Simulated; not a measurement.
## Simulated STM of Al(310)

What would an STM show on Al(310) at several biases?

Calculated with an electronic-structure code; plane-wave DFT, PBE, built-in PAW, in the first sound run; inputs show where later runs differ.

This is a report of a sequence of runs, with most program output left out.

## 1. Set-up

The cell holds 15 atoms: 15 Al. Cell: a = 4.050 Å, b = 6.404 Å, c = 25.965 Å, α = 90.0°, β = 90.0°, γ = 90.0°. Vacuum lies along c.

## 2. Relaxation

The structure is relaxed first, because levels and dipoles at a surface follow the positions of the outer atoms.

input.yaml

```yaml
crystal:
  lattice:
    - [4.05, 0.0, 0.0]
    - [0.0, 6.40361226, 0.0]
    - [0.0, 0.0, 25.9650571666]
  atoms:
    - { symbol: Al, position: [0.5, 0.9, 0.3273630382] }
    - { symbol: Al, position: [0.0, 0.2, 0.3520254613] }
    - { symbol: Al, position: [0.5, 0.5, 0.3766878844] }
    - { symbol: Al, position: [0.0, 0.8, 0.4013503075] }
    - { symbol: Al, position: [0.5, 0.1, 0.4260127306] }
    - { symbol: Al, position: [0.0, 0.4, 0.4506751538] }
    - { symbol: Al, position: [0.5, 0.7, 0.4753375769] }
    - { symbol: Al, position: [0.0, 0.0, 0.5] }
    - { symbol: Al, position: [0.5, 0.3, 0.5246624231] }
    - { symbol: Al, position: [0.0, 0.6, 0.5493248462] }
    - { symbol: Al, position: [0.5, 0.9, 0.5739872694] }
    - { symbol: Al, position: [0.0, 0.2, 0.5986496925] }
    - { symbol: Al, position: [0.5, 0.5, 0.6233121156] }
    - { symbol: Al, position: [0.0, 0.8, 0.6479745387] }
    - { symbol: Al, position: [0.5, 0.1, 0.6726369618] }
kpoints:
  mp_grid: { grid: [7, 5, 1] }
hamiltonian:
  xc: pbe
scf:
  occupations: { method: fermi_dirac, width: 0.1 }
  convergence: { dr2_threshold: 1.0e-08 }
efield:
  axis: 3
  dipole_correction: true
  ramp_position: 0.97
  ramp_width: 0.06
relax:
  f_tol: 0.015
  max_steps: 90
  constraints: [{ sites: [0, 1, 2, 3, 4] }]
output:
  write_potential: true
  write_density: true
  volumetric_format: npy
```

Started as:

```sh
dft run input.yaml --threads 2 --pin off --max-ram 3072MiB --backend cpu --events-out ev --progress --plain --runs-dir out
```

Elapsed: 2.4 min, on 2 threads of Arm Neoverse N1, shared host; peak memory 0.81 GiB; 4.7 min of CPU time.

Relaxation path:

```
step  energy less that of the first step (eV)  largest force component (eV/Å)
   1                                   0.0000                          0.3587
   2                                  -0.0542                          0.0597
   3                                  -0.0305                          0.2469
   4                                  -0.0581                          0.0174
   5                                  -0.0582                          0.0047
```

Relaxation step 3 was tried and not accepted.

Forces are held to the 2 operations that the run works with; a distortion that breaks them can't arise in this run.

The atoms that moved most (Å):

```csv
atom,dx,dy,dz,length
Al15,0.000,-0.187,-0.123,0.224
Al13,0.000,-0.128,0.131,0.183
Al11,0.000,-0.134,-0.015,0.135
Al10,0.000,-0.116,0.058,0.130
Al14,0.000,-0.109,0.047,0.119
Al12,0.000,-0.106,0.001,0.106
Al9,0.000,-0.068,0.015,0.069
Al8,0.000,-0.054,-0.001,0.054
```

Numbers from this step:

* energy at zero smearing: -8059.2441 eV
* work function, upper face: 4.185 eV
* dipole along the normal: 4.72e-4 e·Å

The relaxation took 5 steps and lowered the energy by 0.058 eV; the largest force on the free atoms ends at 0.0047 eV/Å.

The work function of the upper face is 4.19 eV.

## 3. Band densities for the images

This step: plane-wave DFT, PBE, built-in PAW; Tersoff-Hamann images.

In the Tersoff-Hamann model the current follows the density of the states between the Fermi level and the bias, at the tip's place. That density is a faint tail, so the mesh is dense, empty bands are added and converged tightly, and narrow windows give the spectrum.

input.yaml

```yaml
crystal:
  lattice:
    - [4.05, 0.0, 0.0]
    - [0.0, 6.40361226, 0.0]
    - [0.0, 0.0, 25.9650571666]
  atoms:
    - { symbol: Al, position: [0.5, 0.9, 0.3273630382] }
    - { symbol: Al, position: [0.0, 0.2, 0.3520254613] }
    - { symbol: Al, position: [0.5, 0.5, 0.3766878844] }
    - { symbol: Al, position: [0.0, 0.8, 0.4013503075] }
    - { symbol: Al, position: [0.5, 0.1, 0.4260127306] }
    - { symbol: Al, position: [0.0, 0.3996573286, 0.4508222581] }
    - { symbol: Al, position: [0.5, 0.6934692407, 0.4761039973] }
    - { symbol: Al, position: [0.0, -0.0084895907, 0.499944811] }
    - { symbol: Al, position: [0.5, 0.2894307994, 0.5252473051] }
    - { symbol: Al, position: [0.0, 0.5818850583, 0.551564047] }
    - { symbol: Al, position: [0.5, 0.8790600272, 0.5734263914] }
    - { symbol: Al, position: [0.0, 0.1833982896, 0.5986790086] }
    - { symbol: Al, position: [0.5, 0.4800118821, 0.628350758] }
    - { symbol: Al, position: [0.0, 0.7829559488, 0.6497912143] }
    - { symbol: Al, position: [0.5, 0.0707931264, 0.6679095521] }
kpoints:
  mp_grid: { grid: [16, 10, 1] }
hamiltonian:
  xc: pbe
scf:
  occupations: { method: fermi_dirac, width: 0.05 }
  convergence: { dr2_threshold: 1.0e-09 }
  n_extra_bands: 30
efield:
  axis: 3
  dipole_correction: true
  ramp_position: 0.97
  ramp_width: 0.06
output:
  band_densities:
    - { e_range: [-0.3, 0] }
    - { e_range: [-1.0, 0] }
    - { e_range: [-2.0, 0] }
    - { e_range: [0, 0.3] }
    - { e_range: [0, 1.0] }
    - { e_range: [0, 2.0] }
    - { e_range: [-2.0, -1.8] }
    - { e_range: [-1.8, -1.6] }
    - { e_range: [-1.6, -1.4] }
    - { e_range: [-1.4, -1.2] }
    - { e_range: [-1.2, -1.0] }
    - { e_range: [-1.0, -0.8] }
    - { e_range: [-0.8, -0.6] }
    - { e_range: [-0.6, -0.4] }
    - { e_range: [-0.4, -0.2] }
    - { e_range: [-0.2, 0.0] }
    - { e_range: [0.0, 0.2] }
    - { e_range: [0.2, 0.4] }
    - { e_range: [0.4, 0.6] }
    - { e_range: [0.6, 0.8] }
    - { e_range: [0.8, 1.0] }
    - { e_range: [1.0, 1.2] }
    - { e_range: [1.2, 1.4] }
    - { e_range: [1.4, 1.6] }
    - { e_range: [1.6, 1.8] }
    - { e_range: [1.8, 2.0] }
  band_residual_tolerance: 0.0001
  dos: { projected: true, e_range: [-5, 4] }
  write_potential: true
  write_density: true
  volumetric_format: npy
```

Wall time 4.9 min (2 threads); peak memory 2.2 GiB.

This step gave:

```yaml
energy_at_zero_smearing: -8059.1843 eV
work_function_upper_face: 4.179 eV
dipole_along_the_normal: -8.37e-5 e·Å
decay_constant_at_minus_0p3_v: 1.211 Å⁻¹
decay_constant_at_minus_1_v: 1.222 Å⁻¹
decay_constant_at_minus_2_v: 1.231 Å⁻¹
decay_constant_at_plus_0p3_v: 1.141 Å⁻¹
decay_constant_at_plus_1_v: 1.054 Å⁻¹
decay_constant_at_plus_2_v: 0.9345 Å⁻¹
```

Tip height over the top atom over a1 and a2. Constant current at the density 8.823e-04 e/Å^3, sample bias +1 V.

Values in Å, 12 rows by 16 columns, each cell a mean:
```
2.33 2.38 2.47 2.57 2.66 2.74 2.80 2.83 2.84 2.82 2.77 2.71 2.62 2.52 2.42 2.35
2.26 2.28 2.32 2.37 2.42 2.48 2.52 2.54 2.55 2.53 2.50 2.45 2.40 2.34 2.30 2.27
2.25 2.24 2.23 2.21 2.20 2.18 2.16 2.16 2.15 2.16 2.17 2.19 2.20 2.22 2.24 2.25
2.22 2.21 2.18 2.13 2.07 2.01 1.95 1.91 1.90 1.92 1.98 2.04 2.10 2.15 2.19 2.22
2.14 2.12 2.10 2.06 2.02 1.97 1.93 1.90 1.90 1.91 1.95 1.99 2.04 2.08 2.11 2.13
2.00 2.00 2.00 1.99 1.99 2.00 2.00 2.00 2.00 2.00 2.00 2.00 1.99 1.99 2.00 2.00
1.88 1.91 1.96 2.02 2.08 2.13 2.17 2.20 2.20 2.19 2.16 2.11 2.05 1.99 1.93 1.89
1.98 2.03 2.13 2.23 2.33 2.41 2.47 2.50 2.51 2.49 2.45 2.38 2.29 2.18 2.08 2.00
2.23 2.29 2.39 2.51 2.61 2.69 2.75 2.78 2.78 2.77 2.72 2.66 2.56 2.46 2.34 2.25
2.41 2.47 2.58 2.69 2.79 2.86 2.92 2.95 2.96 2.94 2.90 2.83 2.74 2.64 2.53 2.44
2.47 2.53 2.64 2.75 2.85 2.92 2.98 3.01 3.01 3.00 2.95 2.89 2.80 2.70 2.58 2.49
2.41 2.47 2.57 2.69 2.79 2.87 2.92 2.95 2.96 2.94 2.90 2.83 2.74 2.64 2.52 2.43
```
Columns: a1 from 0 to 0.967; rows upwards: a2 from 0 to 0.978.

Tip height over the top atom over a1 and a2. Constant current at the density 1.481e-04 e/Å^3, sample bias +2 V.

Ten even steps from '0' (3.69 Å) to '9' (4.25 Å):
```
777778888899999999999888887777
777777788888889998888888777777
666777777777888888877777777766
666666666666777777766666666666
555555555555555555555555555555
444444444444444444444444444444
333333333333333333333333333333
333222222222222222222222222233
222211111111111111111111111222
111111000000000000000000011111
000000000000000000000000000000
000000000000000000000000000000
000000000000111111100000000000
000000111112222222221111100000
111112222333333333333322221111
222233334444555555544443333222
333444455566666666666555444433
455555666777777777777766655555
566666777788888888888777766666
666777788889999999998888777766
777778888999999999999988887777
777788889999999999999998888777
777788888999999999999988888777
```
Columns: a1 from 0 to 0.967; rows upwards: a2 from 0 to 0.978.

Tip height over the top atom over a1 and a2. Constant current at the density 1.597e-04 e/Å^3, sample bias -0.3 V.

Ten even steps from '0' (1.69 Å) to '9' (2.96 Å):
```
666777788889999999998888777766
666677778888888888888887777666
666666777777778887777777766666
666666666666666666666666666666
555555555555555555555555555555
555555554444444444444445555555
444444444433333333333444444444
444443333332222222223333334444
333333322222222222222222333333
222222222222222222222222222222
111111111111112221111111111111
000000111111222222211111100000
000000111222222222222211100000
000001122233333333333222110000
001112233444555555544433221110
122233445556666666665554433222
333445566677777777777666554433
444556677788888888888777665544
555566778888999999988887766555
556667788899999999999888776665
666677888999999999999988877666
666777888999999999999988877766
666777888899999999999888877766
```
Columns: a1 from 0 to 0.967; rows upwards: a2 from 0 to 0.978.

Tip height over the top atom over a1 and a2. Constant current at the density 2.705e-05 e/Å^3, sample bias -2 V.

Values in Å, 12 rows by 16 columns, each cell a mean:
```
4.13 4.13 4.15 4.18 4.20 4.23 4.25 4.26 4.26 4.25 4.24 4.22 4.19 4.17 4.14 4.13
4.07 4.07 4.09 4.10 4.12 4.14 4.15 4.16 4.16 4.16 4.15 4.13 4.11 4.10 4.08 4.07
3.97 3.97 3.98 3.98 3.99 4.00 4.01 4.01 4.01 4.01 4.01 4.00 3.99 3.98 3.97 3.97
3.83 3.83 3.83 3.83 3.83 3.83 3.83 3.83 3.83 3.83 3.83 3.83 3.83 3.83 3.83 3.83
3.68 3.68 3.68 3.67 3.67 3.66 3.66 3.65 3.65 3.65 3.66 3.66 3.67 3.68 3.68 3.68
3.56 3.56 3.56 3.57 3.57 3.57 3.57 3.58 3.58 3.58 3.57 3.57 3.57 3.57 3.56 3.56
3.54 3.55 3.56 3.59 3.61 3.63 3.65 3.66 3.66 3.65 3.64 3.62 3.60 3.57 3.55 3.54
3.66 3.67 3.70 3.74 3.78 3.81 3.84 3.85 3.85 3.85 3.83 3.80 3.76 3.72 3.69 3.66
3.84 3.86 3.89 3.93 3.97 4.01 4.03 4.05 4.05 4.04 4.02 3.99 3.95 3.91 3.87 3.85
4.00 4.01 4.04 4.08 4.12 4.15 4.18 4.19 4.20 4.19 4.17 4.14 4.10 4.06 4.03 4.01
4.10 4.11 4.14 4.17 4.21 4.24 4.26 4.27 4.28 4.27 4.25 4.22 4.19 4.16 4.12 4.10
4.14 4.15 4.17 4.20 4.23 4.26 4.28 4.29 4.29 4.28 4.27 4.24 4.21 4.18 4.16 4.14
```
Columns: a1 from 0 to 0.967; rows upwards: a2 from 0 to 0.978.

Density over a1 and a2. Constant height 4 Å over the top atom, sample bias +1 V.

Ten even steps from '_' (1.47 × 1e-5 e/Å³) to '@' (8.81 × 1e-5 e/Å³):
```
----------======++++********######********++++======--------
::::::::::--------======++++++++++++++======--------::::::::
..........::::::::--------------------------::::::::........
______..............::::::::::::::::::::::..............____
__________________..........................________________
____________________________________________________________
____________________________________________________________
____________________________________________________________
____________________________________________________________
____________________________________________________________
____________________________________________________________
............................................................
..................::::::::::::::::::::::::::................
....::::::::::::::::::------------------::::::::::::::::::..
::::::::::----------======================----------::::::::
------------========++++++++++++++++++++++========----------
----========++++++********##########********++++++========--
========++++++****######%%%%%%%%%%%%%%######****++++++======
======++++++****####%%%%@@@@@@@@@@@@@@%%%%####****++++++====
====++++++****####%%%%@@@@@@@@@@@@@@@@@@%%%%####****++++++==
======++++++****####%%%%@@@@@@@@@@@@@@%%%%####****++++++====
==========++++****####%%%%%%@@@@@@%%%%%%####****++++========
--------======++++****##################****++++======------
```
Columns: a1 from 0 to 0.967; rows upwards: a2 from 0 to 0.978.

Table of local density of states 4 A over the top atom by energy, zero at the Fermi level; values in e/(Å³ eV):

```
energy (eV)  mean over the cell  over Al (atom 15)
      -1.90              5.1e-6             1.0e-5
      -1.70              5.9e-6             1.0e-5
      -1.50              9.8e-6             1.7e-5
      -1.30              3.3e-5             6.7e-5
      -1.10              1.7e-5             3.4e-5
      -0.90              1.4e-5             2.9e-5
      -0.70              9.4e-6             2.1e-5
      -0.50              1.5e-5             3.5e-5
      -0.30              1.5e-5             3.5e-5
      -0.10              1.2e-5             2.9e-5
       0.10              2.4e-5             6.1e-5
       0.30              2.7e-5             5.8e-5
       0.50              5.7e-5             1.3e-4
       0.70              4.8e-5             1.1e-4
       0.90              3.8e-5             8.1e-5
       1.10              6.3e-5             1.1e-4
       1.30              1.3e-4             2.1e-4
       1.50              1.1e-4             1.6e-4
       1.70              8.9e-5             1.1e-4
       1.90              1.5e-4             2.1e-4
```

States from -0.3 to 0 eV. The planar mean of the window's density by height over the top atom:

| height over the top atom (Å) | planar mean of the window's density (e/Å³) |
| --- | --- |
| 1.50 | 0.00143 |
| 1.75 | 8.6e-4 |
| 2.00 | 5.0e-4 |
| 2.25 | 2.8e-4 |
| 2.50 | 1.6e-4 |
| 2.75 | 8.9e-5 |
| 3.00 | 5.0e-5 |
| 3.25 | 2.7e-5 |
| 3.50 | 1.5e-5 |
| 3.75 | 8.2e-6 |
| 4.00 | 4.5e-6 |
| 4.25 | 2.4e-6 |
| 4.50 | 1.3e-6 |
| 4.75 | 7.2e-7 |
| 5.00 | 3.9e-7 |
| 5.25 | 2.1e-7 |
| 5.50 | 1.2e-7 |
| 5.75 | 6.3e-8 |
| 6.00 | 3.4e-8 |
| 6.25 | 1.9e-8 |
| 6.50 | 1.0e-8 |
| 6.75 | 5.6e-9 |
| 7.00 | 3.1e-9 |

Projected DOS per atom over height of the atomic layer and energy from the Fermi level. Layers: Al Al Al Al Al Al Al Al Al Al Al Al Al Al Al from below.

Values in states/eV, 22 rows by 15 columns, each cell a mean:
```
0.718 0.540 0.476 0.533 0.490 0.462 0.458 0.455 0.455 0.480 0.490 0.526 0.496 0.542 0.627
0.601 0.521 0.479 0.487 0.461 0.450 0.451 0.503 0.458 0.459 0.462 0.498 0.508 0.507 0.530
0.585 0.500 0.466 0.441 0.448 0.487 0.405 0.416 0.403 0.495 0.444 0.459 0.498 0.479 0.547
0.659 0.515 0.456 0.374 0.432 0.414 0.348 0.417 0.372 0.406 0.425 0.361 0.472 0.488 0.629
0.748 0.585 0.490 0.429 0.526 0.445 0.451 0.372 0.463 0.453 0.510 0.405 0.518 0.588 0.677
0.571 0.540 0.453 0.432 0.459 0.458 0.414 0.437 0.416 0.455 0.466 0.432 0.467 0.565 0.514
0.644 0.476 0.429 0.427 0.313 0.345 0.390 0.349 0.384 0.349 0.327 0.419 0.454 0.491 0.577
0.534 0.473 0.438 0.392 0.382 0.370 0.414 0.373 0.413 0.366 0.367 0.406 0.448 0.459 0.519
0.775 0.559 0.491 0.449 0.373 0.458 0.425 0.439 0.439 0.449 0.380 0.457 0.518 0.523 0.740
0.627 0.467 0.430 0.355 0.344 0.357 0.390 0.400 0.402 0.363 0.346 0.357 0.454 0.444 0.592
0.504 0.433 0.427 0.338 0.349 0.337 0.365 0.352 0.369 0.342 0.344 0.334 0.448 0.421 0.487
0.565 0.507 0.451 0.333 0.359 0.371 0.368 0.361 0.368 0.377 0.356 0.333 0.440 0.509 0.546
0.689 0.567 0.438 0.411 0.378 0.372 0.335 0.470 0.337 0.377 0.372 0.401 0.445 0.571 0.650
0.585 0.503 0.443 0.381 0.388 0.335 0.348 0.393 0.349 0.335 0.382 0.366 0.453 0.505 0.533
0.471 0.480 0.472 0.366 0.349 0.373 0.366 0.346 0.372 0.368 0.353 0.362 0.475 0.471 0.468
0.407 0.395 0.397 0.336 0.341 0.339 0.342 0.321 0.345 0.341 0.341 0.337 0.405 0.396 0.403
0.426 0.438 0.459 0.398 0.396 0.387 0.401 0.372 0.406 0.397 0.400 0.396 0.448 0.445 0.433
0.418 0.440 0.403 0.366 0.328 0.337 0.366 0.372 0.357 0.345 0.336 0.363 0.404 0.443 0.407
0.359 0.368 0.384 0.353 0.317 0.349 0.349 0.316 0.349 0.353 0.323 0.351 0.391 0.375 0.351
0.286 0.300 0.335 0.307 0.272 0.320 0.320 0.306 0.323 0.323 0.267 0.308 0.334 0.297 0.291
0.267 0.292 0.364 0.315 0.291 0.305 0.326 0.293 0.325 0.308 0.285 0.321 0.354 0.292 0.273
0.232 0.267 0.291 0.321 0.284 0.306 0.296 0.312 0.297 0.304 0.284 0.319 0.287 0.267 0.238
```
Columns: height of the atomic layer (Å) from 8.5 to 17.3 (not evenly spaced); rows upwards: energy from the Fermi level (eV) from -4.97 to 3.92.

Band density in the cb plane at fractional x = 0.500, with atoms of Al within 0.2 Å of it.

Ten steps, logarithmic in the rise over the least value, from '0' (0.00 × 1e-2 Å⁻³) to '9' (1.37 × 1e-2 Å⁻³), each cell a mean:
```
46799866889888999877899778999888998653210000
46899766788888899877898667998888877542100000
46799877888777899888898667887777765432100000
45789998887777888788888888887777654321000000
34678898888888886578888888888877654321000000
23567788888888886678877788889987654210000000
12356778888899887788877788889998754210000000
12345688866899888898877788877898754210000000
01235688865798877888877889866798754210000000
01235689987888777889888889866788754311000000
01235678998888777898778889988888764321000000
01235678888888877887667888888888775432100000
12345667788888888887668888888889887542100000
12345667778887888888889877788889998653210000
23466777788876689888999877888777998753210000
34678888889976689877899888888766899754210000
35789988889987899877899888999867998753210000
```
Columns run along c (16.0 Å, from fractional 0.24 to 0.86 of the cell), rows up along b (6.4 Å). Atoms in or near the plane, at fractional coordinates: Al at (0.33, 0.90), Al at (0.38, 0.50), Al at (0.43, 0.10), Al at (0.48, 0.69), Al at (0.53, 0.29), Al at (0.57, 0.88), Al at (0.63, 0.48), Al at (0.67, 0.07).

Band density in the cb plane at fractional x = 0.500, with atoms of Al within 0.2 Å of it.

Ten steps, logarithmic in the rise over the least value, from '0' (0.00 × 1e-2 Å⁻³) to '9' (4.08 × 1e-2 Å⁻³), each cell a mean:
```
46899877899988999877899778999889998653210000
46899766788888899888898667998888887543100000
46799877888777899988898667888777776432100000
35789998888777888788999888887777655321000000
34678899888778886678988888887777654321000000
23467788988888886678888888888887654210000000
12346788988889998899877788989998754210000000
11245689866799989999877889877898754210000000
01235689866799888899888889866798754210000000
01235689987898877899988899866898754211000000
01235689998988877898888988888888764321000000
01235678888888888887668888888888765432100000
12345667778889988987668887788899886542100000
12455667778888899988888877788889998643110000
23567777788876689888999887888777998753210000
34678888889976689888899888888766899754210000
45789988899987899877899989999877998753210000
```
Columns run along c (16.0 Å, from fractional 0.24 to 0.86 of the cell), rows up along b (6.4 Å). Atoms in or near the plane, at fractional coordinates: Al at (0.33, 0.90), Al at (0.38, 0.50), Al at (0.43, 0.10), Al at (0.48, 0.69), Al at (0.53, 0.29), Al at (0.57, 0.88), Al at (0.63, 0.48), Al at (0.67, 0.07).

(Continued in part 2 of 2.)

[Logs are printed without paths, hosts, clocks, repeated set-up lines and the standing remarks that a program may print on its own settings, such as how far it seeks lower states.]

[Hosts, paths, dates, database ids (printed as entryN), source tags and the programs' standing remarks are cut or masked in the printed files.]
